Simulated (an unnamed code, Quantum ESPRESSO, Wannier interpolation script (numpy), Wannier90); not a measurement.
# Do two codes agree on the Hall response of free-standing triangular Fe monolayer, spacing 2.52 A?, part 2 of 2

Aim: run one cell of free-standing triangular Fe monolayer, spacing 2.52 A through two programs and see how far the Hall conductivities agree.

unnamed code, and Quantum ESPRESSO with Wannier90; PBEsol, plane waves, spinors with spin–orbit coupling; Wannier interpolation.

So far, Hall conductivity along the spin axis (e²/h): step 4 (sums over the zone) -1.09.

## Step 8: Wannier90

Level of this step: PBEsol plane-wave DFT on spinors with spin-orbit coupling, PseudoDojo norm-conserving fully relativistic potentials; Wannier functions (Wannier90).

The subspace is chosen for smoothness across the zone with the frozen states kept; with no localisation steps the functions are the projections of the trial orbitals on that subspace.

File w.win:

```
num_wann = 18
num_bands = 81
exclude_bands = 1-8
dis_win_max = 32.04
dis_froz_max = 1.92
dis_num_iter = 100
dis_conv_tol = 1e-7
dis_mix_ratio = 0.8
num_iter = 0
conv_tol = 1e-6
conv_window = 4
num_print_cycles = 50
guiding_centres = true
spinors = true
spn_formatted = true
write_u_matrices = true
begin projections
f=0.000000,0.000000,0.500000:s;p;d
end projections
begin unit_cell_cart
ang
 2.52000000 0.00000000 0.00000000
 -1.26000000 2.18238400 0.00000000
 0.00000000 0.00000000 14.00000000
end unit_cell_cart
begin atoms_frac
Fe 0.00000000 0.00000000 0.50000000
end atoms_frac
mp_grid = 6 6 1
begin kpoints
 0.0000000000 0.0000000000 0.0000000000
 0.0000000000 0.1666666667 0.0000000000
 0.0000000000 0.3333333333 0.0000000000
 ... (the rest of the uniform mesh)
end kpoints
```

Launch:

```sh
$ OMP_NUM_THREADS=1 mpirun -n 2 wannier90.x w > wannier90.out
```

What it wrote:

```text
[excerpt: banners, tables of k-points and intermediate centres left out]
                                    SYSTEM
                                    ------
                              Lattice Vectors (Ang)
                    a_1     2.520000   0.000000   0.000000
                    a_2    -1.260000   2.182384   0.000000
                    a_3     0.000000   0.000000  14.000000
                   Unit Cell Volume:      76.99451  (Ang^3)
                        Reciprocal-Space Vectors (Ang^-1)
                    b_1     2.493328   1.439523  -0.000000
[...]
 All done: wannier90 exiting
```

Hardware: 2 MPI ranks of Arm Neoverse V2, shared host.

This step gave:

```
gauge-invariant spread : 13.53 Å²
diagonal spread        : 6.05e-5 Å²
off-diagonal spread    : 10.07 Å²
total spread           : 23.61 Å²
```

Interpolated by postw90 (geninterp) along a path through the zone, the model misses the run's bands near the Fermi energy by 40 meV r.m.s. (311 meV at most).

## Step 9: Interpolation on dense meshes

The same sums are made on Wannier90's model.

A script takes Wannier90's subspace and gauge as they are, with no iterations of its own, and reads the exact spin matrices. Pairs of states closer than 0.02 eV are damped in the spin and orbital sums (the key broadening serves the optics alone). Meshes are rounded to multiples of the Wannier mesh, and the results are averaged over the point group, which imposes its zeros and equalities. The key l_leaves_out drops the listed p shells from the orbital operator. The cell holds 14.0 Å along the normal, vacuum included. Logs give S/cm of that cell; tables and results give the sheet's conductance, and components with a current or field along the normal have no meaning. The axis is that of the majority spin, which the programs print as a positive magnetization.

File berry.in:

```
seed = w
model = wannier90
reduce_mesh = true
fermi_energy = -1.08416
temperature = 300
threads = 2
electrons = 8
moments = -0.000 0.000 2.855
meshes = 72 72 1  162 162 1  240 240 1
outer_window = -7.31 32.04
frozen_window = -7.31 1.92
l_leaves_out = 2  # p shells of the metals
broadening = 0.2
plane = -0.5 -0.5 -0.0  1 0 0  0 1 0
plane_points = 61
node_window = 0.2
node_mesh = 14
```

Launch:

```sh
$ python berry.py berry.in
```

What it wrote:

```text
Wannier interpolation of Berry-phase quantities

 bands 81, functions 18, k-points 36 (6 6 1), neighbours 8
 states in the outer window: 60 to 80; frozen: 10 to 14
 subspace: Omega_I = 13.5340 A^2 [...]; least singular value of the projections 2.14e-01; [...]; share on the trial orbitals 0.9744
 total spread 23.6088 A^2
   n      centre (A)                     spread (A^2)
   1    0.0000    0.0000    7.0000     2.0179
   2    0.0000    0.0000    7.0000     2.0547
   3    0.0000    0.0000    7.0000     2.3342
   4    0.0000    0.0000    7.0000     2.4919
   5    0.0000    0.0000    7.0000     2.1949
   6    0.0000    0.0000    7.0000     2.2288
[...]
sums are averaged over 24 operations of the point group (12 with time reversal)
 Fermi level of the model for 8 electrons at 300 K: -1.0956 eV (-11 meV from the typed one)
 model ready after 1 s

 anomalous Hall conductivity at the Fermi level (S/cm)
   mesh            T = 0: yz          zx          xy    |  T: yz          zx          xy       seconds   points summed
   72   72    1          0.0         0.0      -278.9  |         0.0         0.0      -261.1       1.2      5184
  162  162    1          0.0         0.0      -340.9  |         0.0         0.0      -283.4       0.7      2700
  240  240    1          0.0         0.0      -333.8  |         0.0         0.0      -297.6       1.3      5544
 mesh 72 72 1: spin Hall z:xy x:yz y:zx     -99.8      -4.6       2.4; orbital     605.4    -459.9    -156.3; Nernst   0.000   0.000   0.033
 mesh 162 162 1: spin Hall z:xy x:yz y:zx    -107.7      -4.6       2.5; orbital     604.5    -459.4    -153.7; Nernst   0.000   0.000  -0.056
 mesh 240 240 1: spin Hall z:xy x:yz y:zx    -107.1      -4.6       2.5; orbital     604.4    -459.4    -154.0; Nernst   0.000   0.000   0.190
 largest part removed by the averaging on the shifted mesh 72 72 1 (noise of model and mesh): ahc 0, shc 0, ohc 4

 at the Fermi level, T = 300 K: states below 8.000, density of states 1.226 /eV a cell
 anomalous Nernst conductivity yz zx xy (A/(m K)):     0.000     0.000     0.190
 plasma energies xx yy zz (eV):    4.087    4.087    0.000
 spin moment of the model (muB):    0.000    0.000    2.893
 orbital moment about the atoms (muB):   0.0000   0.0000   0.0827
 spin Hall conductivity ((hbar/e) S/cm); rows current, columns field
   x         0.0        0.0        0.0
             0.0        0.0       -4.6
             0.0       -2.5        0.0
   y         0.0        0.0        4.6
             0.0        0.0        0.0
             2.5        0.0        0.0
   z         0.0     -107.1        0.0
           107.1        0.0        0.0
             0.0        0.0        0.0
 orbital (atom-centred) Hall conductivity ((hbar/e) S/cm); rows current, columns field
   x         0.0        0.0        0.0
             0.0        0.0     -459.4
             0.0      154.0        0.0
   y         0.0        0.0      459.4
             0.0        0.0        0.0
          -154.0        0.0        0.0
   z         0.0      604.4        0.0
          -604.4        0.0        0.0
             0.0        0.0        0.0
[...]
curvature map on 61 x 61 points: largest |Omega| x y z (A^2)        0.0        0.0     3130.3

 touching points of neighbouring bands within 0.2 eV: 9 found (0 s; the search isn't exhaustive)
    k (fractional)              lower band  E-EF (eV)  Chern number
   0.1461   0.0196   0.0000        8      -0.039 line or unresolved
   0.0195   0.1461   0.0000        8      -0.039 line or unresolved
   0.0782   0.0776   0.0000        9       0.064 line or unresolved
   0.0817   0.0814   0.0000        8       0.036 line or unresolved
   0.0913  -0.1282   0.0000        9       0.144 line or unresolved
  -0.1282   0.0913   0.0000        9       0.144 line or unresolved
   0.1351  -0.0449   0.0000        9       0.126 line or unresolved
  -0.0450   0.1351   0.0000        9       0.126 line or unresolved
   0.0186  -0.1121   0.0000        9       0.179 line or unresolved

 done after 5 s
```

The job ended after 5.4 s (2 threads; peak memory 0.2 GiB; 8.9 s of CPU time).

The model follows the run's bands within 1.5 eV of the Fermi energy to 40 meV r.m.s. and 311 meV at worst, inside the 50 and 400 meV that were set as limits.

On the meshes from coarse to fine the Hall conductance at 300 K reads -0.943, -1.024 and -1.076 e²/h. The last step changes it by about 5 %, in the same direction as the step before and not much less, so it is still drifting.

On the meshes from coarse to fine the spin Hall component z:xy at 300 K reads -0.361, -0.389 and -0.387 (hbar/e) e²/h. The last step changes it by under 1 %, so at the Fermi energy the sum has settled for this model.

## Step 10: The two chains compared

Potentials: norm-conserving in the unnamed code, norm-conserving in Quantum ESPRESSO (the same PseudoDojo files). Cutoffs 980 and 1047.6 eV, self-consistent meshes 9×9×1 and 9×9×1, smearing 0.05 and 0.05 eV.

```tsv
quantity	unnamed code	Quantum ESPRESSO
Hall conductivity, xy (e²/h)	-1.09	-1.076
spin Hall conductivity ((hbar/e) e²/h)	-0.455	-0.387
miss along the path near the Fermi energy, r.m.s. (eV)	0.02812	0.0405
```

The runs together. Table of anomalous Hall conductivity by shift of the Fermi energy, zero at the neutral filling:

```tsv
shift of the Fermi energy (eV)	unnamed code (e²/h)	Quantum ESPRESSO (e²/h)
-1.50	-0.203	-0.381
-1.40	-0.227	-0.654
-1.35	-0.691	-0.811
-1.25	-0.458	-0.457
-1.20	-0.311	-0.332
-1.10	-0.412	-0.457
-1.00	-0.886	-0.993
-0.95	-1.55	-1.75
-0.85	-2.16	-2.28
-0.75	-2.27	-2.15
-0.70	-2.03	-1.79
-0.60	-0.734	-0.598
-0.55	-0.321	-0.266
-0.45	-0.283	-0.267
-0.35	-0.272	-0.267
-0.30	-0.283	-0.273
-0.20	-0.322	-0.315
-0.10	-0.518	-0.55
-0.05	-0.826	-0.858
0.00	-1.09	-1.07
0.05	-0.894	-0.927
0.10	-0.696	-0.581
0.20	-0.581	-0.67
0.30	-1.00	-1.05
0.35	-1.03	-1.07
0.45	-0.864	-0.803
0.55	-0.519	-0.533
0.60	-0.595	-0.676
0.70	-0.547	-0.456
0.75	-0.315	-0.278
0.85	-0.188	-0.18
0.95	-0.204	-0.206
1.00	-0.327	-0.331
1.10	-0.409	-0.371
1.20	-0.3	-0.269
1.25	-0.293	-0.295
1.35	-0.423	-0.232
1.40	-0.199	-0.033
1.50	-0.046	-0.049
```

## Step 11: Size in conductance quanta

The log gives -297.6 S/cm for a cell 14.00 Å high. A sheet's conductance is that value times the height: -297.6 S/cm × 14.00×10⁻⁸ cm = -4.167×10⁻⁵ S. One quantum is e²/h = 3.874×10⁻⁵ S, so the sheet carries -1.076 e²/h, whatever the vacuum.

## Step 12: Results

```json
{
  "Hall conductivity, xy, the unnamed code": "-1.09 e²/h",
  "Hall conductivity, xy, Quantum ESPRESSO": "-1.076 e²/h",
  "spin Hall conductivity, the unnamed code": "-0.455 (hbar/e) e²/h",
  "spin Hall conductivity, Quantum ESPRESSO": "-0.387 (hbar/e) e²/h"
}
```

What this shows: The Hall conductivities, -1.09 and -1.08, differ by 1.3 % of the larger, which lies inside the last mesh step of the sums (0.052), so no difference between the programs is shown. The spin Hall conductivities, -0.455 and -0.387, differ by 15 % of the larger. A shift of the Fermi energy by ±0.1 eV moves the largest component of the unnamed-code model between -1.09 and -0.518 e²/h, so doping, disorder or another functional can change it much. Leaving out the off-diagonal position elements (the tight-binding limit) moves the Hall vector by 2.5 %. Over the scan the two curves (xy) lie furthest apart at a shift of -1.45 eV (0.083 against -0.494), which is 24 % of the larger curve's peak. Both models are summed by one script on like meshes, so this tests the states and the Wannier functions, not the sum. The spin operators differ too: projected for the unnamed code, exact for Quantum ESPRESSO. The self-consistent runs give net moments of 2.92 and 2.92 μB a cell. In the results only the spin Hall component with the spin along the moments is given; where spin–orbit splittings are small, it also hangs on the damping of close pairs (0.02 eV here). Only the intrinsic part is computed; wherever there are carriers, scattering adds side-jump and skew parts of either sign. The typed magnetic state was kept; it was not shown to be the lowest, and a real sample may order otherwise. The atoms were not relaxed.

[Logs and program files are shortened in this print: banners, set-up blocks, solver, clock and traceback lines can be left out without a mark of their own.]

[Logs are printed without paths, hosts, clocks, repeated set-up lines and the standing remarks that a program may print on its own settings, such as how far it seeks lower states.]

[Hosts, paths, dates, database ids (printed as entryN), source tags and the programs' standing remarks are cut or masked in the printed files.]

[Where a cell is said to come from a database of computed structures, the database is the Materials Project.]

[Lattice constants of own cells that a recipe calls measured were typed without a cited source.]

[This study's Quantum ESPRESSO runs used version 7.5.]
